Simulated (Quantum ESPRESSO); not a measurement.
# 1T-VSe2, 1 layer: vacuum convergence, part 2 of 3

Aim: how far one choice must go before the vacuum level and the energy of 1T-VSe2, 1 layer stand still, and what it costs.

Quantum ESPRESSO 7.5; plane-wave DFT, PBE, GBRV ultrasoft pseudopotentials.

So far. Step 2 (SCF with pw.x: 24 Å of vacuum): The run needed 16 iterations to bring the estimated error under 1e-07 Ry; the largest force on any atom, held or free, is 1.65 eV/Å, so this geometry is far from relaxed and its levels are not those of the real material. The cell keeps a moment of 0.7 μB. Step 3 (Potential by pp.x): Inside the slab this potential holds the local part of the pseudopotentials, which can be repulsive at the nuclei; only its value in the vacuum has a meaning of its own.

### Step 4. Self-consistent run: 18 Å of vacuum

Contents of c2.in:

```
&control
  prefix = 'c2'
  outdir = './out'
  pseudo_dir = './pseudo'
  calculation = 'scf'
  tprnfor = .true.
/
&system
  ibrav = 0
  nat = 3
  ntyp = 2
  ecutwfc = 40
  ecutrho = 200
  occupations = 'smearing'
  smearing = 'fd'
  degauss = 0.004
  nspin = 2
  starting_magnetization(2) = 0.17
/
&electrons
  conv_thr = 1e-07
  mixing_beta = 0.4
  electron_maxstep = 120
  mixing_mode = 'local-TF'
/
ATOMIC_SPECIES
  Se  78.9710  se_pbe_v1.uspp.F.UPF
  V   50.9415  v_pbe_v1.4.uspp.F.UPF
CELL_PARAMETERS angstrom
  3.33000000000000 0.00000000000000 0.00000000000000
  -1.66500000000000 2.88386459460218 0.00000000000000
  0.00000000000000 0.00000000000000 21.49176688798093
ATOMIC_POSITIONS crystal
  Se  0.666666666667 0.333333333333 0.418765011128
  V   0.000000000000 0.000000000000 0.500000000000
  Se  0.333333333333 0.666666666667 0.581234988872
K_POINTS automatic
  12 12 1 0 0 0
```

Run with:

```console
> OMP_NUM_THREADS=1 mpirun -n 4 pw.x -nk 4 -in c2.in > c2.out
```

What it wrote:

```text
[banner, memory and clock lines left out]
Program PWSCF v.7.5 starts
[...]
Message from routine setup:
[...]
number of electrons       =        25.00
     number of Kohn-Sham states=           17
     kinetic-energy cutoff     =      40.0000  Ry
     charge density cutoff     =     200.0000  Ry
[...]
number of k points=    19  Fermi-Dirac smearing, width (Ry)=  0.0040
[...]
Dense  grid:    66537 G-vectors     FFT dimensions: (  30,  30, 192)
[...]
negative rho (up, down):  1.143E-03 8.314E-04
     Starting wfcs are   18 randomized atomic wfcs
[...]
negative rho (up, down):  7.908E-04 1.086E-03
[...]
estimated scf accuracy    <       0.12999636 Ry
     total magnetization       =     1.11 Bohr mag/cell
     absolute magnetization    =     1.78 Bohr mag/cell
[...]
negative rho (up, down):  4.673E-04 1.560E-03
[...]
estimated scf accuracy    <       0.06967073 Ry
     total magnetization       =     1.00 Bohr mag/cell
     absolute magnetization    =     1.66 Bohr mag/cell
[...]
negative rho (up, down):  3.613E-04 1.724E-03
[...]
estimated scf accuracy    <       0.01660685 Ry
     total magnetization       =     0.90 Bohr mag/cell
     absolute magnetization    =     1.50 Bohr mag/cell
[...]
negative rho (up, down):  6.105E-04 1.429E-03
[...]
estimated scf accuracy    <       0.00381758 Ry
     total magnetization       =     0.83 Bohr mag/cell
     absolute magnetization    =     1.35 Bohr mag/cell
[...]
negative rho (up, down):  6.920E-04 1.353E-03
[...]
estimated scf accuracy    <       0.00233807 Ry
     total magnetization       =     0.83 Bohr mag/cell
     absolute magnetization    =     1.28 Bohr mag/cell
[...]
negative rho (up, down):  6.261E-04 1.424E-03
[...]
estimated scf accuracy    <       0.00108928 Ry
     total magnetization       =     0.78 Bohr mag/cell
     absolute magnetization    =     1.15 Bohr mag/cell
[...]
negative rho (up, down):  8.669E-04 1.713E-03
[...]
estimated scf accuracy    <       0.00058600 Ry
     total magnetization       =     0.74 Bohr mag/cell
     absolute magnetization    =     1.07 Bohr mag/cell
[...]
negative rho (up, down):  2.657E-03 3.380E-03
[...]
estimated scf accuracy    <       0.00035515 Ry
     total magnetization       =     0.73 Bohr mag/cell
     absolute magnetization    =     1.04 Bohr mag/cell
[...]
negative rho (up, down):  2.106E-03 2.787E-03
[...]
estimated scf accuracy    <       0.00010079 Ry
     total magnetization       =     0.70 Bohr mag/cell
     absolute magnetization    =     0.99 Bohr mag/cell
[...]
negative rho (up, down):  1.243E-03 1.967E-03
[...]
estimated scf accuracy    <       0.00003550 Ry
     total magnetization       =     0.72 Bohr mag/cell
     absolute magnetization    =     1.03 Bohr mag/cell
[...]
negative rho (up, down):  9.134E-04 1.642E-03
[...]
estimated scf accuracy    <       0.00000472 Ry
     total magnetization       =     0.72 Bohr mag/cell
     absolute magnetization    =     1.03 Bohr mag/cell
[...]
negative rho (up, down):  8.783E-04 1.620E-03
[...]
estimated scf accuracy    <       0.00000134 Ry
     total magnetization       =     0.73 Bohr mag/cell
     absolute magnetization    =     1.04 Bohr mag/cell
[...]
negative rho (up, down):  8.708E-04 1.621E-03
[...]
estimated scf accuracy    <       0.00000044 Ry
     total magnetization       =     0.73 Bohr mag/cell
     absolute magnetization    =     1.05 Bohr mag/cell
[...]
negative rho (up, down):  8.657E-04 1.621E-03
[...]
estimated scf accuracy    <       0.00000024 Ry
     total magnetization       =     0.74 Bohr mag/cell
     absolute magnetization    =     1.06 Bohr mag/cell
[...]
negative rho (up, down):  8.609E-04 1.620E-03
[...]
the Fermi energy is    -0.8808 ev
!    total energy              =    -232.41220978 Ry
     estimated scf accuracy    <       0.00000003 Ry
     smearing contrib. (-TS)   =      -0.00112119 Ry
     internal energy E=F+TS    =    -232.41108859 Ry
[...]
one-electron contribution =   -1036.71089996 Ry
     hartree contribution      =     518.74148833 Ry
     xc contribution           =     -78.87268177 Ry
     ewald contribution        =     364.43100482 Ry
     total magnetization       =     0.74 Bohr mag/cell
     absolute magnetization    =     1.07 Bohr mag/cell
     convergence has been achieved in  15 iterations
     negative rho (up, down):  8.609E-04 1.620E-03
[...]
Total force =     0.090568     Total SCF correction =     0.000156
[...]
```

Run time: 45 s. Hardware: 4 MPI ranks of Intel Xeon Platinum 8488C (Sapphire Rapids), shared host; peak memory 0.66 GiB; 3 min of CPU time.

This step gave:

| Item | Value |
| --- | --- |
| Fermi energy | -0.8808 eV |
| site moments | -0.0614, 0.7762, -0.0614 μB |

The program's own clock; routines nest. Time by routine:

```csv
routine,wall time (s),calls
PWSCF,44.06,1
electrons,39.79,1
c_bands,20.03,16
cegterg,13.42,160
h_psi,10.46,509
vloc_psi,8.42,509
sum_band,8.18,16
fftw,7.34,15614
mix_rho,5.2,16
newd,4.06,16
init_run,3.39,1
v_of_rho,2.5,16
ffts,2.12,1566
fft,1.61,415
```

### Step 5. Electrostatic potential

Contents of c2.pot.in:

```
&inputpp
  prefix = 'c2'
  outdir = './out'
  filplot = 'c2.pot.dat'
  plot_num = 11
/
```

Run with:

```console
> OMP_NUM_THREADS=1 mpirun -n 4 pp.x -in c2.pot.in > c2.pot.out
```

Elapsed: 2.1 s, on 4 MPI ranks; peak memory 0.22 GiB; 7.1 s of CPU time.

Counted from each run's own zero (the Fermi level), the vacuum level differs from the first run's by +0 meV.

### Step 6. Self-consistent run: 14 Å of vacuum

c4.in, as its differences from the input of step 4:

```diff
@@ -1,3 +1,3 @@
 &control
-  prefix = 'c2'
+  prefix = 'c4'
   outdir = './out'
@@ -31,7 +31,7 @@
   -1.66500000000000 2.88386459460218 0.00000000000000
-  0.00000000000000 0.00000000000000 21.49176688798093
+  0.00000000000000 0.00000000000000 17.49176688798093
 ATOMIC_POSITIONS crystal
-  Se  0.666666666667 0.333333333333 0.418765011128
+  Se  0.666666666667 0.333333333333 0.400188273994
   V   0.000000000000 0.000000000000 0.500000000000
-  Se  0.333333333333 0.666666666667 0.581234988872
+  Se  0.333333333333 0.666666666667 0.599811726006
 K_POINTS automatic
```

Run with:

```console
> OMP_NUM_THREADS=1 mpirun -n 4 pw.x -nk 4 -in c4.in > c4.out
```

What it wrote:

```text
[banner, memory and clock lines left out]
Program PWSCF v.7.5 starts
[...]
Message from routine setup:
[...]
number of electrons       =        25.00
     number of Kohn-Sham states=           17
     kinetic-energy cutoff     =      40.0000  Ry
     charge density cutoff     =     200.0000  Ry
[...]
number of k points=    19  Fermi-Dirac smearing, width (Ry)=  0.0040
[...]
Dense  grid:    54227 G-vectors     FFT dimensions: (  30,  30, 150)
[...]
negative rho (up, down):  1.161E-03 8.359E-04
     Starting wfcs are   18 randomized atomic wfcs
[...]
negative rho (up, down):  8.256E-04 1.132E-03
[...]
estimated scf accuracy    <       0.13027354 Ry
     total magnetization       =     1.11 Bohr mag/cell
     absolute magnetization    =     1.78 Bohr mag/cell
[...]
negative rho (up, down):  5.037E-04 1.643E-03
[...]
estimated scf accuracy    <       0.06954015 Ry
     total magnetization       =     1.00 Bohr mag/cell
     absolute magnetization    =     1.66 Bohr mag/cell
[...]
negative rho (up, down):  3.891E-04 1.806E-03
[...]
estimated scf accuracy    <       0.01623282 Ry
     total magnetization       =     0.90 Bohr mag/cell
     absolute magnetization    =     1.50 Bohr mag/cell
[...]
negative rho (up, down):  6.313E-04 1.484E-03
[...]
estimated scf accuracy    <       0.00354699 Ry
     total magnetization       =     0.83 Bohr mag/cell
     absolute magnetization    =     1.35 Bohr mag/cell
[...]
negative rho (up, down):  7.093E-04 1.403E-03
[...]
estimated scf accuracy    <       0.00208495 Ry
     total magnetization       =     0.83 Bohr mag/cell
     absolute magnetization    =     1.28 Bohr mag/cell
[...]
negative rho (up, down):  6.532E-04 1.492E-03
[...]
estimated scf accuracy    <       0.00082636 Ry
     total magnetization       =     0.78 Bohr mag/cell
     absolute magnetization    =     1.15 Bohr mag/cell
[...]
negative rho (up, down):  6.843E-04 1.509E-03
[...]
estimated scf accuracy    <       0.00035529 Ry
     total magnetization       =     0.74 Bohr mag/cell
     absolute magnetization    =     1.07 Bohr mag/cell
[...]
negative rho (up, down):  1.151E-03 1.913E-03
[...]
estimated scf accuracy    <       0.00014843 Ry
     total magnetization       =     0.73 Bohr mag/cell
     absolute magnetization    =     1.04 Bohr mag/cell
[...]
negative rho (up, down):  9.554E-04 1.699E-03
[...]
estimated scf accuracy    <       0.00002542 Ry
     total magnetization       =     0.71 Bohr mag/cell
     absolute magnetization    =     1.02 Bohr mag/cell
[...]
negative rho (up, down):  8.280E-04 1.591E-03
[...]
estimated scf accuracy    <       0.00000564 Ry
     total magnetization       =     0.73 Bohr mag/cell
     absolute magnetization    =     1.04 Bohr mag/cell
[...]
negative rho (up, down):  8.509E-04 1.617E-03
[...]
estimated scf accuracy    <       0.00000107 Ry
     total magnetization       =     0.73 Bohr mag/cell
     absolute magnetization    =     1.05 Bohr mag/cell
[...]
negative rho (up, down):  8.423E-04 1.622E-03
[...]
estimated scf accuracy    <       0.00000039 Ry
     total magnetization       =     0.73 Bohr mag/cell
     absolute magnetization    =     1.05 Bohr mag/cell
[...]
negative rho (up, down):  8.316E-04 1.616E-03
[...]
estimated scf accuracy    <       0.00000014 Ry
     total magnetization       =     0.74 Bohr mag/cell
     absolute magnetization    =     1.06 Bohr mag/cell
[...]
negative rho (up, down):  8.247E-04 1.610E-03
[...]
the Fermi energy is     0.0410 ev
!    total energy              =    -232.41220793 Ry
     estimated scf accuracy    <       0.00000005 Ry
     smearing contrib. (-TS)   =      -0.00112230 Ry
     internal energy E=F+TS    =    -232.41108564 Ry
[...]
one-electron contribution =    -763.35859717 Ry
     hartree contribution      =     382.91328481 Ry
     xc contribution           =     -78.87269128 Ry
     ewald contribution        =     226.90691800 Ry
     total magnetization       =     0.74 Bohr mag/cell
     absolute magnetization    =     1.07 Bohr mag/cell
     convergence has been achieved in  14 iterations
     negative rho (up, down):  8.247E-04 1.610E-03
[...]
Total force =     0.090603     Total SCF correction =     0.000131
[...]
```

It took 39 s on 4 MPI ranks; peak memory 0.57 GiB; 2.6 min of CPU time.

Read from the output:

| Quantity | Value |
| --- | --- |
| energy at zero smearing | -3162.1215 eV |
| Fermi energy | 0.041 eV |
| site moments | -0.0611, 0.7746, -0.0611 μB |

The program's own clock; routines nest. Time by routine:

```csv
routine,wall time (s),calls
PWSCF,37.87,1
electrons,35.07,1
c_bands,18.17,15
cegterg,11.75,150
h_psi,8.81,484
sum_band,7.2,15
vloc_psi,6.99,484
fftw,6.4,14692
mix_rho,4.15,15
newd,3.43,15
v_of_rho,2.29,15
init_run,1.75,1
calbec,1.4,674
ffts,1.34,1395
```

### Step 7. Electrostatic potential

Contents of c4.pot.in:

```
&inputpp
  prefix = 'c4'
  outdir = './out'
  filplot = 'c4.pot.dat'
  plot_num = 11
/
```

Run with:

```console
> OMP_NUM_THREADS=1 mpirun -n 4 pp.x -in c4.pot.in > c4.pot.out
```

Wall time 1.8 s (4 MPI ranks); peak memory 0.11 GiB; 6.2 s of CPU time.

Numbers from this step:

```
potential in the middle of the vacuum, over the Fermi level : 4.915 eV
```

Counted from each run's own zero (the Fermi level), the vacuum level differs from the first run's by +0 meV.

### Step 8. Ground state: 12 Å of vacuum

c6.in, as its differences from the input of step 6:

```diff
@@ -1,3 +1,3 @@
 &control
-  prefix = 'c4'
+  prefix = 'c6'
   outdir = './out'
@@ -31,7 +31,7 @@
   -1.66500000000000 2.88386459460218 0.00000000000000
-  0.00000000000000 0.00000000000000 17.49176688798093
+  0.00000000000000 0.00000000000000 15.49176688798093
 ATOMIC_POSITIONS crystal
-  Se  0.666666666667 0.333333333333 0.400188273994
+  Se  0.666666666667 0.333333333333 0.387302497087
   V   0.000000000000 0.000000000000 0.500000000000
-  Se  0.333333333333 0.666666666667 0.599811726006
+  Se  0.333333333333 0.666666666667 0.612697502913
 K_POINTS automatic
```

Run with:

```console
> OMP_NUM_THREADS=1 mpirun -n 4 pw.x -nk 4 -in c6.in > c6.out
```

What it wrote:

```text
[banner, memory and clock lines left out]
Program PWSCF v.7.5 starts
[...]
Message from routine setup:
[...]
number of electrons       =        25.00
     number of Kohn-Sham states=           17
     kinetic-energy cutoff     =      40.0000  Ry
     charge density cutoff     =     200.0000  Ry
[...]
number of k points=    19  Fermi-Dirac smearing, width (Ry)=  0.0040
[...]
Dense  grid:    47981 G-vectors     FFT dimensions: (  30,  30, 135)
[...]
negative rho (up, down):  4.117E-04 2.966E-04
     Starting wfcs are   18 randomized atomic wfcs
[...]
negative rho (up, down):  1.079E-07 8.580E-04
[...]
estimated scf accuracy    <       0.13066729 Ry
     total magnetization       =     1.11 Bohr mag/cell
     absolute magnetization    =     1.78 Bohr mag/cell
[...]
negative rho (up, down):  0.000E+00 1.718E-03
[...]
estimated scf accuracy    <       0.07019758 Ry
     total magnetization       =     1.00 Bohr mag/cell
     absolute magnetization    =     1.66 Bohr mag/cell
[...]
negative rho (up, down):  0.000E+00 1.974E-03
[...]
estimated scf accuracy    <       0.01564018 Ry
     total magnetization       =     0.90 Bohr mag/cell
     absolute magnetization    =     1.49 Bohr mag/cell
[...]
negative rho (up, down):  0.000E+00 1.411E-03
[...]
estimated scf accuracy    <       0.00355853 Ry
     total magnetization       =     0.83 Bohr mag/cell
     absolute magnetization    =     1.35 Bohr mag/cell
[...]
negative rho (up, down):  0.000E+00 1.267E-03
[...]
estimated scf accuracy    <       0.00197129 Ry
     total magnetization       =     0.83 Bohr mag/cell
     absolute magnetization    =     1.28 Bohr mag/cell
[...]
negative rho (up, down):  0.000E+00 1.410E-03
[...]
estimated scf accuracy    <       0.00069478 Ry
     total magnetization       =     0.78 Bohr mag/cell
     absolute magnetization    =     1.15 Bohr mag/cell
[...]
negative rho (up, down):  4.347E-08 1.376E-03
[...]
estimated scf accuracy    <       0.00023976 Ry
     total magnetization       =     0.74 Bohr mag/cell
     absolute magnetization    =     1.07 Bohr mag/cell
[...]
negative rho (up, down):  4.219E-05 1.377E-03
[...]
estimated scf accuracy    <       0.00007512 Ry
     total magnetization       =     0.73 Bohr mag/cell
     absolute magnetization    =     1.05 Bohr mag/cell
[...]
negative rho (up, down):  5.206E-05 1.382E-03
[...]
estimated scf accuracy    <       0.00000878 Ry
     total magnetization       =     0.72 Bohr mag/cell
     absolute magnetization    =     1.04 Bohr mag/cell
[...]
negative rho (up, down):  8.299E-05 1.426E-03
[...]
estimated scf accuracy    <       0.00000155 Ry
     total magnetization       =     0.73 Bohr mag/cell
     absolute magnetization    =     1.05 Bohr mag/cell
[...]
negative rho (up, down):  1.115E-04 1.457E-03
[...]
estimated scf accuracy    <       0.00000040 Ry
     total magnetization       =     0.73 Bohr mag/cell
     absolute magnetization    =     1.06 Bohr mag/cell
[...]
negative rho (up, down):  1.036E-04 1.458E-03
[...]
estimated scf accuracy    <       0.00000014 Ry
     total magnetization       =     0.74 Bohr mag/cell
     absolute magnetization    =     1.06 Bohr mag/cell
[...]
negative rho (up, down):  9.473E-05 1.450E-03
[...]
the Fermi energy is     0.6806 ev
!    total energy              =    -232.41220999 Ry
     estimated scf accuracy    <       0.00000004 Ry
     smearing contrib. (-TS)   =      -0.00112280 Ry
     internal energy E=F+TS    =    -232.41108719 Ry
[...]
one-electron contribution =    -629.61921798 Ry
     hartree contribution      =     316.63106033 Ry
     xc contribution           =     -78.87252660 Ry
     ewald contribution        =     159.44959705 Ry
     total magnetization       =     0.74 Bohr mag/cell
     absolute magnetization    =     1.07 Bohr mag/cell
     convergence has been achieved in  13 iterations
     negative rho (up, down):  9.473E-05 1.450E-03
[...]
Total force =     0.090600     Total SCF correction =     0.000216
[...]
```

Elapsed: 27 s, on 4 MPI ranks; peak memory 0.54 GiB.

This step gave:

- energy at zero smearing: -3162.1216 eV
- Fermi energy: 0.6806 eV
- site moments: -0.0609, 0.7737, -0.0609 μB

The program's own clock; routines nest. Time by routine:

```csv
routine,wall time (s),calls
PWSCF,26,1
electrons,22.92,1
c_bands,12.01,14
cegterg,8.01,140
h_psi,5.99,465
vloc_psi,4.65,465
sum_band,4.53,14
fftw,4.35,13724
mix_rho,2.86,14
init_run,2.05,1
newd,1.95,14
v_of_rho,1.69,14
ffts,1.44,1212
calbec,1.03,645
```

### Step 9. Electrostatic potential

Contents of c6.pot.in:

```
&inputpp
  prefix = 'c6'
  outdir = './out'
  filplot = 'c6.pot.dat'
  plot_num = 11
/
```

Run with:

```console
> OMP_NUM_THREADS=1 mpirun -n 4 pp.x -in c6.pot.in > c6.pot.out
```

It took 1.5 s on 4 MPI ranks; peak memory 0.11 GiB; 5 s of CPU time.

Counted from each run's own zero (the Fermi level), the vacuum level differs from the first run's by +1 meV.

(Part 2 of 3 ends here.)

[Logs are printed without paths, hosts, clocks, repeated set-up lines and the standing remarks that a program may print on its own settings, such as how far it seeks lower states.]

[Hosts, paths, dates, database ids (printed as entryN), source tags and the programs' standing remarks are cut or masked in the printed files.]

[Maps of the electrostatic potential energy from the unnamed code leave out the sawtooth potential of an applied field or a dipole correction, so their vacuum need not be flat; planar profiles and work functions include it.]
